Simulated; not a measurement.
Computed results, one entry a study.

```
! title: ZrSe2 (1T monolayer): band gap by G0W0 on HSE06
! method: G0W0 on HSE06, plane waves, PAW; PAW set soft_1 (and 1 further level or step)
! program: unnamed code
! settings of one run: cutoff 420 eV, 6×6×1 k-mesh, PAW set soft 1, empty bands 248, screening cutoff 45 eV, screening contour deformation, QP bands (v2, c2)
! cost: 2 runs, 3.6 min in all on 8 threads of Arm Neoverse V1, shared host (the runs of this entry)
! notes: In doubt: masses and optical values from hybrid runs of this build are listed as unsure (in some of the runs), which bears on the screening that GW takes from such a start. Values taken over the cell’s volume include its vacuum. The structure was relaxed with PBE-D3(BJ). Limits: coarse mesh for a sheet; no spin-orbit coupling.
! HSE06 gap over mesh and listed points: 1.063 eV, from k = Γ to k = (0.500, 0.000, 0.000)
! G0W0@HSE06 gap over 6 of 7 irreducible mesh points: 1.527 eV, from k = Γ to k = (0.000, -0.500, 0.000)
! GW settings: 6×6×1 mesh, 248 empty bands, screening to 45 eV, PAW set soft_1 files
! known limits: finite bands, screening cutoff and k mesh; no spin-orbit coupling in G0W0
CELL_PARAMETERS angstrom
3.76366 0.00000 0.00000
-1.88183 3.25942 0.00000
0.00000 0.00000 29.60000
ATOMIC_POSITIONS crystal
Zr 0.00000 0.00000 0.50000
Se 0.33333 0.66667 0.55365
Se 0.66667 0.33333 0.44635
```

[Paths, hosts, dates, memory and timing lines, banners, echoed tables and standing remarks are left out of the program output.]

[Logs are printed without paths, hosts, clocks, repeated set-up lines and the standing remarks that a program may print on its own settings, such as how far it seeks lower states.]

[Runs of the session that timed out or met a known fault of the program may be left out.]

[Cells called generated may have been cut or substituted from an entry of the Crystallography Open Database or the Materials Project.]

[Hosts, paths, dates, database ids (printed as entryN), source tags and the programs' standing remarks are cut or masked in the printed files.]
